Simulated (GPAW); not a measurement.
## CO in line between two Sn chains: current against bias, fitted and tested on a withheld row

System: CO in line between two Sn chains, 12 Sn, 1 C and 1 O in the cell. Cell as run: a = 9.000, b = 9.000, c = 35.224 Å, angles 90.0, 90.0, 90.0°, 14 atoms. From the study “CO in line between two Sn chains: relaxation, then transmission at several levels”.

Method: GPAW LCAO, PAW setups; relaxation of the junction within the symmetry of its start, lead ends held; GPAW LCAO, PAW setups; Landauer transmission from Green's functions with principal layers (ASE), zero bias (GPAW 26.7.0). Settings shared by all rows: DZP basis, PBE, grid spacing 0.18 Å, smearing width 0.1 eV, energies (-2, 2, 0.025) eV, broadening 0.0001 eV, 1×1×2 SCF mesh, 14 k-points along the leads, period 8.25 Å, temperature 300 K. The leads kept an estimated spacing and the cell its length, so the junction may be under some tension or compression. The geometry comes from the orbital basis, which tends to overbind, and kept the symmetry of the start, so a structure of lower symmetry may lie lower. Spin-orbit coupling is left out, which matters for the heavy atoms here. The currents use the zero-bias T(E) throughout, which holds only while the bias is small against the distance to the nearest feature.

Current through one cell, from the zero-bias transmission. not self-consistent under bias; the bias window is split evenly.

The table, with one value held back:

```csv
bias (V),current (μA)
0.1,10.2
0.2,20.3
0.5,?
1,91.7
1.5,130.4
2,153.0
```

**Question.** Fit the rows given and predict the current at bias = 0.5 V.

**Law.** With a transmission fixed at zero bias and a window split evenly, the current is odd in the bias: the first term is the conductance and the next ones follow the change of the transmission across the window. In symbols, I = c1 V + c3 V³ + c5 V⁵, with current in μA.

**Fit.** Least squares on 5 rows gives c1 = 95.946, c3 = -3.1423 and c5 = -0.42794.

```csv
bias (V),computed,fit,computed − fit
0.1,10.2,9.59,0.61
0.2,20.3,19.16,1.14
1,91.7,92.38,-0.68
1.5,130.4,130.06,0.34
2,153.0,153.06,-0.06
```

In this fit the linear term is a conductance of 1.24 G₀ (G₀ = 77.48 μS).

**Prediction.** At bias = 0.5 V the law predicts 47.57 μA. The computed value is 49.1 μA, 1.53 above the prediction (3.2 % of it). The row lies between fitted rows, so this is an interpolation. The miss is 2.3 times the rms residual of the fit, 0.67.

The run (GPAW, transmission, PBE, LCAO, Sn12CO, 14 atoms, k-mesh 1×1×2, basis dzp, transverse mesh 1×1) took 1.8 min on 1 thread of Arm Neoverse V1, shared host.

[Logs are printed without paths, hosts, clocks, repeated set-up lines and the standing remarks that a program may print on its own settings, such as how far it seeks lower states.]

[Hosts, paths, dates, database ids (printed as entryN), source tags and the programs' standing remarks are cut or masked in the printed files.]
